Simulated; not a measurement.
# 1T FeSe2 monolayer: lattice stability ahead of a resistivity run

The plan: relax 1T FeSe2 monolayer, check its phonons, and, if the lattice is stable, compute its Eliashberg function and ρ(T).

Method: DFT LDA, scalar-relativistic, plane waves, PAW.

## 1. The structure

The cell holds 3 atoms: 1 Fe and 2 Se. Its edges and angles: a = 3.450 Å, b = 3.450 Å, c = 16.340 Å, α = 90.0°, β = 90.0°, γ = 120.0°. Vacuum lies along c.

## 2. Rough relaxation

The start is far from rest, so a relaxation with loose thresholds does the first part.

input.yaml

```yaml
crystal:
  lattice:
    - [3.45, 0.0, 0.0]
    - [-1.725, 2.98779, 0.0]
    - [0.0, 0.0, 16.34]
  atoms:
    - { symbol: Fe, position: [0.0, 0.0, 0.5], spin: 2.53 }
    - { symbol: Se, position: [0.33333333, 0.66666667, 0.60220318] }
    - { symbol: Se, position: [0.66666667, 0.33333333, 0.39779682] }
  periodic: [true, true, false]
kpoints:
  mp_grid: { grid: [6, 6, 1] }
hamiltonian:
  xc: lda
scf:
  occupations: { method: gaussian, width: 0.1 }
output:
  forces: true
  stress: true
  eigenvalues: true
  populations: true
magnetization:
  spin_polarized: true
relax:
  adjacent_minimum: "off"
  f_tol: 0.05
  max_steps: 80
  cell: { stress_2d_tol: 0.02 }
```

Command:

```console
$ dft run input.yaml --threads 4 --pin off --max-ram 16384MiB --backend cpu --events-out ev --progress --plain --runs-dir out
```

Numbers of over 12 decimals in the logs are rounded to 6 here.

The program printed:

```text
Warning: crystal.periodic: the lattice vector that does not repeat stood 0.000° off the slab's normal, 16.340 Å along it as the deck builds it. The run solves the slab on a vector along the normal, 30.480 Å long, with every atom where it was (on the deck's vector they left 13.00 Å outside them, and the widest stretch free of ions among them is 1.67 Å). A fractional position that the run reports is one of the run's ce [...]
The last accepted step is kept in <dir> (removed where the run ends without a failure and the disk answers)
crystal.periodic: the lattice vector that does not repeat stood 0.000° off the slab's normal, 16.340 Å along it as the deck builds it. The run solves the slab on a vector along the normal, 30.480 Å long, with every atom where it was (on the deck's vector they left 13.00 Å outside them, and the widest stretch free of ions among them is 1.67 Å). A fractional position that the run reports is one of the run's cell, which [...]
Engine: dft, aarch64-unknown-linux-gnu
Pseudopotentials: kind: paw
Pseudopotential: Fe, paw, valence charge 16, recommended cutoff 420 eV (normal), Fe.paw
Pseudopotential: Se, paw, valence charge 16, recommended cutoff 420 eV (normal), Se.paw
Functional definition: SPW92
  exchange = slater_x
  correlation = pw_c
Crystal: 3 atoms, lattice volume = 314.184 Å³
Basis set: ecut = 420 eV, 6089 PW (Γ)
Bands: 31, of which v1, the nominal top of the filled ones, is band 24 counted from 1 (23 counted from 0)
Symmetry: 12 space group operations
Space group: P-3m1 (ITA 164), of the structure as read, at distance tolerance 6.8e-5 Å
Magnetic group: BNS 164.85 (UNI 1315), of the structure as read, at distance tolerance 6.8e-5 Å
k-points: 7 of 36
Non-local potential: Fe, projectors of the file, l = 0: 3, l = 1: 2, l = 2: 3, l = 3: 1
Non-local potential: Se, projectors of the file, l = 0: 2, l = 1: 2, l = 2: 3, l = 3: 1
PAW form: soft (Blöchl's): semilocal exchange-correlation on the pseudo side does not see the compensation charge
PAW frozen core: Fe, regenerated for the run's functional, and the local potential with it (the file was generated under x = pbe(κ = 0.804, μ = 0.219515), c = pbe(β = 0.066725))
PAW frozen core: Se, regenerated for the run's functional, and the local potential with it (the file was generated under x = pbe(κ = 0.804, μ = 0.219515), c = pbe(β = 0.066725))
PAW one-centre angular grid: Fe, 590 points (default); XC on 64 Gauss nodes
PAW one-centre angular grid: Se, 590 points (default); XC on 64 Gauss nodes
Initial density: superposition of atomic densities (neutral atoms: chi_scale 0, normalization atom)
Starting moments: Σ|m| = 2.53 μB on 1 of 3 sites
Initial wavefunctions: pseudopotential atomic-orbital guess
Functional: x = slater, c = lda
iter 1 solved again at ethr=1.14e-3 eV; its pass at ethr=3.10e-3 eV (dr2=5.48e-1 eV) is discarded
SCF iter   1: F=—  HF=-15185.777521 eV  |F-HF|=—  |Δ(HF+E_count)|=         —  Δρ=1.03e-2 (↑7.65e-3 ↓1.03e-2)  dr2=5.67e-1  dr2_m=8.82e-2  M=2.349 μB ∫|m|=2.659 μB  β_m=0.30  ethr=1.14e-3  ⟨swp⟩=2.0  Hψ=3454  notcnv=0
Mixer restart at iter 1: flushing history
preconditioner: auto → LDOS  [metal: Δε(μ)=0.059 eV  Ē_g=8.607 eV  σ=0.100 eV  W_gap=0.32  n_scr=18 (ndim 8)  ℏωp=9.4 eV  f_vac=0.764  D(μ)=5.03/eV (n_scr^D=16)]
spin=Collinear: LDOS preconditioning applied to the charge; magnetization (m = ρ↑ − ρ↓) channel mixes plain (no charge-response kernel on spin).
SCF iter   2: F=—  HF=-15185.888072 eV  |F-HF|=—  |Δ(HF+E_count)|=   1.11e-1  Δρ=8.01e-3 (↑5.17e-3 ↓8.01e-3)  dr2=2.47e-1  dr2_m=4.69e-2  M=2.352 μB ∫|m|=2.676 μB  β_m=0.50  ethr=1.14e-3  ⟨swp⟩=3.6  Hψ=751  notcnv=0  defer=4
SCF iter   3: F=—  HF=-15186.016423 eV  |F-HF|=—  |Δ(HF+E_count)|=         —  Δρ=3.34e-3 (↑2.49e-3 ↓3.34e-3)  dr2=9.47e-2  dr2_m=2.03e-3  M=2.325 μB ∫|m|=2.674 μB  β_m=0.50  ethr=5.14e-4  ⟨swp⟩=3.5  Hψ=799  notcnv=0  defer=20
SCF iter   4: F=—  HF=-15186.009100 eV  |F-HF|=—  |Δ(HF+E_count)|=   7.32e-3  Δρ=2.04e-3 (↑2.04e-3 ↓1.01e-3)  dr2=2.48e-2  dr2_m=2.01e-3  M=2.272 μB ∫|m|=2.630 μB  β_m=0.67  ethr=1.97e-4  ⟨swp⟩=2.1  Hψ=573  notcnv=0  defer=19
SCF iter   5: F=—  HF=-15186.007678 eV  |F-HF|=—  |Δ(HF+E_count)|=   1.42e-3  Δρ=9.24e-4 (↑9.24e-4 ↓2.80e-4)  dr2=2.39e-3  dr2_m=7.94e-4  M=2.232 μB ∫|m|=2.596 μB  β_m=0.82  ethr=5.18e-5  ⟨swp⟩=1.9  Hψ=516  notcnv=0  defer=20
SCF iter   6: F=—  HF=-15186.007949 eV  |F-HF|=—  |Δ(HF+E_count)|=         —  Δρ=6.70e-4 (↑1.15e-4 ↓6.70e-4)  dr2=1.20e-3  dr2_m=2.97e-4  M=2.200 μB ∫|m|=2.563 μB  β_m=0.82  ethr=4.98e-6  ⟨swp⟩=3.1  Hψ=835  notcnv=0  defer=20
SCF iter   7: F=—  HF=-15186.007739 eV  |F-HF|=—  |Δ(HF+E_count)|=   2.10e-4  Δρ=3.20e-4 (↑3.20e-4 ↓1.73e-4)  dr2=1.31e-4  dr2_m=1.60e-4  M=2.199 μB ∫|m|=2.562 μB  β_m=0.62  ethr=2.51e-6  ⟨swp⟩=2.6  Hψ=807  notcnv=0  defer=20
SCF iter   8: F=—  HF=-15186.007677 eV  |F-HF|=—  |Δ(HF+E_count)|=   6.25e-5  Δρ=1.46e-4 (↑9.91e-5 ↓1.46e-4)  dr2=2.46e-5  dr2_m=4.02e-5  M=2.199 μB ∫|m|=2.562 μB  β_m=0.49  ethr=2.73e-7  ⟨swp⟩=3.0  Hψ=777  notcnv=0  defer=20
SCF iter   9: F=—  HF=-15186.007681 eV  |F-HF|=—  |Δ(HF+E_count)|=   4.86e-6  Δρ=2.78e-5 (↑2.78e-5 ↓1.03e-5)  dr2=1.33e-6  dr2_m=4.55e-7  M=2.198 μB ∫|m|=2.561 μB  β_m=0.66  ethr=5.13e-8  ⟨swp⟩=2.8  Hψ=618  notcnv=0  defer=20
SCF iter  10: F=—  HF=-15186.007696 eV  |F-HF|=—  |Δ(HF+E_count)|=   1.48e-5  Δρ=5.75e-5 (↑2.90e-5 ↓5.75e-5)  dr2=6.25e-6  dr2_m=5.11e-6  M=2.197 μB ∫|m|=2.560 μB  β_m=0.66  ethr=2.77e-9  ⟨swp⟩=3.2  Hψ=924  notcnv=0  defer=20
SCF iter  11: F=—  HF=-15186.007696 eV  |F-HF|=—  |Δ(HF+E_count)|=   3.91e-7  Δρ=2.88e-6 (↑1.72e-6 ↓2.88e-6)  dr2=1.00e-7  dr2_m=5.52e-9  M=2.197 μB ∫|m|=2.560 μB  β_m=0.67  ethr=2.77e-9  ⟨swp⟩=2.7  Hψ=732  notcnv=0  defer=20
iter 12 did not close the SCF: its close was put off for the exchange–correlation potential of the local minority spin (scf_convergence_deferred on its scf_iter line)
SCF iter  12: F=-15186.007696 eV  HF=-15186.007696 eV  |F-HF|=5.19e-8  |Δ(HF+E_count)|=   9.02e-8  Δρ=3.61e-6 (↑8.48e-7 ↓3.61e-6)  dr2=7.93e-8  dr2_m=7.63e-9  M=2.197 μB ∫|m|=2.560 μB  β_m=0.79  ethr=2.08e-10  ⟨swp⟩=13.6  Hψ=2221  notcnv=0
SCF iter  13: F=-15186.007696 eV  HF=-15186.007696 eV  |F-HF|=9.26e-10  |Δ(HF+E_count)|=   1.09e-8  Δρ=2.37e-7 (↑2.37e-7 ↓2.02e-7)  dr2=2.78e-10  dr2_m=8.22e-11  M=2.197 μB ∫|m|=2.560 μB  ethr=1.65e-10  ⟨swp⟩=3.3  Hψ=1200  notcnv=0
SCF 1 converged in 13 iterations: F = -15186.007696 eV  dr2 = 2.78e-10
[...]
relax step   6: F+E_penalty+E_count = -15187.24682852 eV  Δ(F+E_penalty+E_count) = -7.431e-5 eV  max|allowed force component| = 8.061e-4 eV/Å  Δτ_max = 0.0018 Å  P = +0.004 N/m  Ω = 278.019 Å³  energy of the carried Pulay correction = +1.991e-3 eV  fix = [c, alpha, beta]  reactions: c +0.000 N/m  (8 SCF iters, dr2 threshold 1.55e-8 eV, accepted)
Initial wavefunctions: pseudopotential atomic-orbital guess (no wavefunctions were taken with the density)
iter 1 solved again at ethr=8.26e-7 eV; its pass at ethr=3.10e-3 eV (dr2=3.96e-4 eV) is discarded
SCF iter   1: F=—  HF=-15187.245094 eV  |F-HF|=—  |Δ(HF+E_count)|=         —  Δρ=5.71e-5 (↑4.51e-5 ↓5.71e-5)  dr2=1.93e-5  dr2_m=1.74e-7  M=1.556 μB ∫|m|=1.605 μB  β_m=0.65  ethr=8.26e-7  ⟨swp⟩=6.0  Hψ=4415  notcnv=0
preconditioner: auto → Resta (q_TF=auto, 2.036 Å⁻¹)  ε∞=2.1  [insulator: Δε(μ)=0.145 eV  Ē_g=9.455 eV  σ=0.100 eV  W_gap=0.55  n_scr=18 (ndim 8)  ℏωp=10.0 eV  f_vac=0.783  D(μ)=1.97/eV (n_scr^D=10)  ε∞_Penn≈2.1  vacuum switching on, ρ_ref=6.5e-3 e/Å³]
spin=Collinear: Resta preconditioning applied to the charge; magnetization (m = ρ↑ − ρ↓) channel mixes plain (no charge-response kernel on spin).
SCF iter   2: F=—  HF=-15187.245084 eV  |F-HF|=—  |Δ(HF+E_count)|=   1.00e-5  Δρ=4.06e-5 (↑4.06e-5 ↓2.29e-5)  dr2=9.03e-6  dr2_m=2.33e-7  M=1.556 μB ∫|m|=1.605 μB  β_m=0.41  ethr=4.02e-8  ⟨swp⟩=2.9  Hψ=910  notcnv=0
SCF iter   3: F=—  HF=-15187.245086 eV  |F-HF|=—  |Δ(HF+E_count)|=   2.43e-6  Δρ=1.35e-5 (↑1.22e-5 ↓1.35e-5)  dr2=6.54e-7  dr2_m=7.50e-9  M=1.556 μB ∫|m|=1.605 μB  β_m=0.46  ethr=1.88e-8  ⟨swp⟩=3.0  Hψ=893  notcnv=0
SCF iter   4: F=—  HF=-15187.245087 eV  |F-HF|=—  |Δ(HF+E_count)|=   9.83e-7  Δρ=5.38e-6 (↑4.15e-6 ↓5.38e-6)  dr2=2.58e-7  dr2_m=3.11e-9  M=1.556 μB ∫|m|=1.605 μB  β_m=0.56  ethr=1.36e-9  ⟨swp⟩=2.7  Hψ=622  notcnv=0
SCF iter   5: F=—  HF=-15187.245089 eV  |F-HF|=—  |Δ(HF+E_count)|=   1.22e-6  Δρ=5.69e-6 (↑2.08e-6 ↓5.69e-6)  dr2=2.18e-7  dr2_m=1.24e-8  M=1.556 μB ∫|m|=1.605 μB  β_m=0.78  ethr=5.37e-10  ⟨swp⟩=3.4  Hψ=830  notcnv=0
SCF iter   6: F=—  HF=-15187.245089 eV  |F-HF|=—  |Δ(HF+E_count)|=   9.31e-7  Δρ=1.92e-6 (↑1.92e-6 ↓1.21e-6)  dr2=3.42e-9  dr2_m=5.08e-9  M=1.556 μB ∫|m|=1.605 μB  β_m=0.89  ethr=4.54e-10  ⟨swp⟩=3.1  Hψ=946  notcnv=0
SCF iter   7: F=—  HF=-15187.245090 eV  |F-HF|=—  |Δ(HF+E_count)|=   1.37e-8  Δρ=9.87e-7 (↑9.87e-7 ↓8.07e-7)  dr2=7.50e-9  dr2_m=2.63e-11  M=1.556 μB ∫|m|=1.605 μB  β_m=0.84  ethr=7.13e-12  ⟨swp⟩=4.6  Hψ=1093  notcnv=0
SCF iter   8: F=—  HF=-15187.245090 eV  |F-HF|=—  |Δ(HF+E_count)|=   2.19e-9  Δρ=1.93e-7 (↑1.54e-7 ↓1.93e-7)  dr2=4.34e-10  dr2_m=1.75e-12  M=1.556 μB ∫|m|=1.605 μB  β_m=0.79  ethr=7.13e-12  ⟨swp⟩=3.1  Hψ=914  notcnv=0
SCF iter   9: F=—  HF=-15187.245090 eV  |F-HF|=—  |Δ(HF+E_count)|=  2.06e-10  Δρ=1.96e-8 (↑1.96e-8 ↓1.49e-8)  dr2=2.39e-12  dr2_m=8.92e-14  M=1.556 μB ∫|m|=1.605 μB  β_m=0.83  ethr=1.00e-12  ⟨swp⟩=3.1  Hψ=934  notcnv=0
SCF iter  10: F=—  HF=-15187.245090 eV  |F-HF|=—  |Δ(HF+E_count)|=  2.55e-11  Δρ=1.82e-8 (↑1.13e-8 ↓1.82e-8)  dr2=2.54e-12  dr2_m=3.29e-14  M=1.556 μB ∫|m|=1.605 μB  β_m=0.88  ethr=1.00e-12  ⟨swp⟩=1.9  Hψ=519  notcnv=0
SCF iter  11: F=—  HF=-15187.245090 eV  |F-HF|=—  |Δ(HF+E_count)|=  9.09e-12  Δρ=6.81e-9 (↑1.67e-9 ↓6.81e-9)  dr2=2.51e-13  dr2_m=2.30e-14  M=1.556 μB ∫|m|=1.605 μB  β_m=0.82  ethr=1.00e-12  ⟨swp⟩=1.9  Hψ=527  notcnv=0
SCF iter  12: F=-15187.245090 eV  HF=-15187.245090 eV  |F-HF|=1.18e-10  |Δ(HF+E_count)|=  2.73e-11  Δρ=7.52e-9 (↑4.42e-9 ↓7.52e-9)  dr2=5.12e-13  dr2_m=6.89e-15  M=1.556 μB ∫|m|=1.605 μB  ethr=1.00e-12  ⟨swp⟩=10.3  Hψ=2652  notcnv=0
SCF 7 converged in 12 iterations: F = -15187.245090 eV  dr2 = 5.12e-13
relax step   7: F+E_penalty+E_count = -15187.24508950 eV  Δ(F+E_penalty+E_count) = +1.739e-3 eV  max|allowed force component| = 1.485e-3 eV/Å  Δτ_max = 0.0000 Å  P = -0.002 N/m  Ω = 278.019 Å³  fix = [c, alpha, beta]  reactions: c -0.000 N/m  stress off target by 2.28e-3 N/m on what of the cell is left free  SCF on the basis re-selected at this cell (its energy is not comparable with the rows above)  (12 SCF iters)
basis re-selected at this cell: Δ(F+E_penalty+E_count) = +1.739e-3 eV, ΔP = -0.006 N/m vs the last step (what re-selecting the basis moved, of the pressure what is left beyond the Pulay correction that the steps carried, after the strain that the cell walked since its last selection, with what the two solves' SCF thresholds leave and, on support functions, any second-order correction that the steps lacked; it is no m [...]
SCF converged after 12 iterations
Magnetization: 1.5556 μB (24.7778 up, 23.2222 down)
Absolute magnetization: 1.6034 μB (∫|ρ↑−ρ↓|, with the PAW one-centre terms)
Spin contamination: 0.0332 ħ² per cell (⟨S²⟩ above its minimum at these occupations)
Per-site moments (μB) at R_I (Å): [(1.420483, 0.968601), (0.018266, 0.968601), (0.018266, 0.968601)]
Free energy (F): -15187.245090 eV
Harris-Foulkes:  -15187.245090 eV  (|F-HF|=1.18e-10)
Internal energy: -15187.235222 eV  (E = F + TS)
E sigma→0 (E₀):  -15187.240156 eV
Entropy (-TS):   -0.009867 eV (-3.289 meV/atom)
Fermi energy:    -5.201122 eV
--- Per-component energies (eV) ---
  E_band       = -1805.987307
  E_kinetic    = 593.697775
  E_local      = -148369.652319  (includes V_loc(G=0)·N_el)
  E_nonlocal   = -954.965568
  E_hartree    = 73573.714185
  E_xc         = -325.708739
  E_vxc        = -350.383221  (∫ρ·V_xc dr)
  E_paw        = -4959.774422  (= ΣΔE_a)
  E_vpaw       = 127.887969  (= ΣTr[D̂ρ^β])
  E_aug_tail   = -0.000413  (compensation charges beyond the density's cutoff)
  E_ewald      = 65250.618018
  E_core_change = 4.836260  (= ΣΔE_core)
  E_smearing   = -0.009867  (= −TS)
  E_closure    = -0.000000  (closes the sum)
  Σ components = -15187.245090   (vs F -15187.245090, Δ=0.00e0)
--- Forces (eV/Å), atoms counted from 1 ---
  atom   1  Fe     0.00000000    -0.00000000     0.00000000
  atom   2  Se    -0.00000000    -0.00000000     0.00148546
  atom   3  Se     0.00000000     0.00000000    -0.00148546
  max |Σ_I F_I| component: 2.89e-19 eV/Å
--- 2D stress c σ (N/m, compression-positive) ---
       -0.002277      -0.000000      -0.000000
       -0.000000      -0.002277      -0.000000
       -0.000000      -0.000000      -0.000000
  P = ½ c Tr σ = -0.0023 N/m
--- Band table (eV; the first three rows and the last of 14) ---
  k-point 0 ↑: bands = [... 20 lower, -7.3607, -7.1672, -6.8051, -4.2911, -4.2911, -2.4967, -2.4967, -0.8361 (-0.8366°), ... 3 higher]
  k-point 1 ↑: bands = [... 20 lower, -7.5487, -7.0372, -6.5603, -5.5229, -4.6585, -4.1267, -2.8566, -0.2633 (-0.2639°), ... 3 higher]
  k-point 2 ↑: bands = [... 20 lower, -7.4899, -7.4414, -7.2171, -6.1205, -5.6955, -4.0795, -3.1065, 0.1261 (0.1261°), ... 3 higher]
  k-point 6 ↓: bands = [... 20 lower, -8.0756, -8.0756, -5.4496, -5.0298, -5.0298, -3.6295, -3.6295, 0.9083, ... 3 higher]
  ° read free of the cell's end (the report's vacuum.weakly_bound_levels)
--- Relaxed structure (6 steps of the walk, 6 accepted, 1 SCFs on fresh bases) ---
  F+E_penalty+E_count = -15187.24508950 eV   max|allowed force component| = 1.485e-3 eV/Å   (the final SCF, on the basis selected at the relaxed cell)
  cell:  # Å, volume = 278.0186 Å³
    - [3.245369, 0.0, 0]
    - [-1.622685, 2.810572, 0]
    - [0, 0, 30.4799998448]
  atoms:
    - { symbol: Fe, position: [0, 0, 0.268045] }
    - { symbol: Se, position: [0.333333, 0.666667, 0.314476] }
    - { symbol: Se, position: [0.666667, 0.333333, 0.221613] }
--- Löwdin populations: 3 sites ---
  site symbol       q [e]    m [muB]
     0     Fe     15.5383     1.4444
     1     Se     16.1167     0.0605
     2     Se     16.1167     0.0605
  spilling = 0.004757 (of n_electrons = 48.000000)
```

The job ended after 22 s (4 threads of Arm Neoverse V1, shared host; peak memory 0.66 GiB; 82 s of CPU time).

Step by step:

```
step  energy less that of the first step (eV)  largest force component (eV/Å)  volume (Å³)
   1                                   0.0000                          2.2626       314.18
   2                                  -0.9244                          1.3773       305.61
   3                                  -1.0918                          1.1702       293.33
   4                                  -1.2319                          0.1153       283.94
   5                                  -1.2391                          0.0277       278.18
   6                                  -1.2391                          0.0008       278.02
  7*                                  -1.2374                          0.0015       278.02
```

Relaxation steps marked * repeat the geometry before them on a plane-wave basis chosen anew for their cell, so energy and pressure can jump there.

Forces are held to the 12 operations that the run works with; a distortion that breaks them can't arise in this run.

```
cell as run  before  after  change
      a (Å)   3.450  3.245  -5.9 %
      b (Å)   3.450  3.245  -5.9 %
```

The atoms that moved most (Å, along periodic axes as changes of fractional coordinates times the final cell, across vacuum about the mean position):

```
atom     dx     dy      dz  length
 Se2  0.000  0.000  -0.255   0.255
 Se3  0.000  0.000   0.255   0.255
```

Final coordinates:

```
Fe Se
1.0
     3.24537    0.00000    0.00000
    -1.62268    2.81057    0.00000
     0.00000    0.00000   30.48000
Fe Se
1 2
Direct
  0.00000 0.00000 0.26804
  0.33333 0.66667 0.31448
  0.66667 0.33333 0.22161
```

Numbers from this step:

- magnetization: 1.556 μB
- absolute magnetization: 1.603 μB
- site moments: 1.420, 0.01827, 0.01827 μB
- metallic on mesh: yes
- gap on the k-mesh: 0 eV

The relaxation ends with a largest force component of 0.0015 eV/Å.

## 3. Relaxing cell and atoms

Lattice constant and positions set the bands and the force constants, so the cell is relaxed first.

input.yaml, the sections that differ from step 2:

```yaml
crystal:
  lattice:
    - [3.2453693627, 0.0, 0.0]
    - [-1.6226846814, 2.8105723128, 0.0]
    - [0.0, 0.0, 30.4799998448]
  atoms:
    - { symbol: Fe, position: [0.0, 0.0, 0.2680446208], spin: 1.56 }
    - { symbol: Se, position: [0.3333333333, 0.6666666667, 0.3144760302] }
    - { symbol: Se, position: [0.6666666667, 0.3333333333, 0.2216132114] }
  periodic: [true, true, false]
kpoints:
  mp_grid: { grid: [12, 12, 1] }
relax:
  adjacent_minimum: "off"
  f_tol: 0.005
  max_steps: 80
  cell: { stress_2d_tol: 0.02 }
# hamiltonian, scf, output, magnetization: as in step 2
```

The program printed:

```text
[the first part of the log is left out]
  Σ components = -15187.226676   (vs F -15187.226676, Δ=0.00e0)
--- Forces (eV/Å), atoms counted from 1 ---
  atom   1  Fe     0.00000000    -0.00000000     0.00000000
  atom   2  Se     0.00000000    -0.00000000    -0.00191976
  atom   3  Se    -0.00000000     0.00000000     0.00191976
  max |Σ_I F_I| component: 2.89e-19 eV/Å
--- 2D stress c σ (N/m, compression-positive) ---
       -0.004434       0.000000      -0.000000
        0.000000      -0.004434      -0.000000
[...]
cell:  # Å, volume = 278.5754 Å³
    - [3.248618, 2.8896399949281974e-11, 0]
    - [-1.624309, 2.813386, 0]
    - [0, 0, 30.4799998448]
  atoms:
    - { symbol: Fe, position: [0, 0, 0.2680446208] }
    - { symbol: Se, position: [0.333333, 0.666667, 0.314436] }
    - { symbol: Se, position: [0.666667, 0.333333, 0.221653] }
--- Löwdin populations: 3 sites ---
  site symbol       q [e]    m [muB]
     0     Fe     15.5356     1.4533
     1     Se     16.1181     0.0625
     2     Se     16.1181     0.0625
  spilling = 0.004752 (of n_electrons = 48.000000)
[key lines of the parts left out:]
P = ½ c Tr σ = -0.0044 N/m
```

Elapsed: 30 s, on 4 threads; peak memory 0.75 GiB.

Relaxation path:

```
step  energy less that of the first step (eV)  largest force component (eV/Å)  volume (Å³)
   1                                   0.0000                          0.0033       278.02
   2                                   0.0000                          0.0027       278.39
   3                                   0.0000                          0.0019       278.58
   4                                   0.0000                          0.0019       278.58
```

The log counts 1 steps on a newly chosen plane-wave basis, not all of them marked here; energy and pressure can jump at such steps.

```
cell as run  before  after  change
      a (Å)   3.245  3.249  +0.1 %
      b (Å)   3.245  3.249  +0.1 %
```

The relaxed structure:

```cif
data_structure
_symmetry_space_group_name_H-M 'P 1'
_symmetry_Int_Tables_number 1
_cell_length_a 3.2486
_cell_length_b 3.2486
_cell_length_c 30.4800
_cell_angle_alpha 90.000
_cell_angle_beta 90.000
_cell_angle_gamma 120.000
_cell_volume 278.58
loop_
_atom_site_label
_atom_site_type_symbol
_atom_site_fract_x
_atom_site_fract_y
_atom_site_fract_z
_atom_site_occupancy
Fe1 Fe 0.00000 0.00000 0.26804 1
Se2 Se 0.33333 0.66667 0.31444 1
Se3 Se 0.66667 0.33333 0.22165 1
```

Numbers from this step:

```
magnetization          : 1.569 μB
absolute magnetization : 1.617 μB
site moments           : 1.430, 0.01952, 0.01952 μB
```

[end of part 1 of 3]

[Logs are printed without paths, hosts, clocks, repeated set-up lines and the standing remarks that a program may print on its own settings, such as how far it seeks lower states.]

[Hosts, paths, dates, database ids (printed as entryN), source tags and the programs' standing remarks are cut or masked in the printed files.]
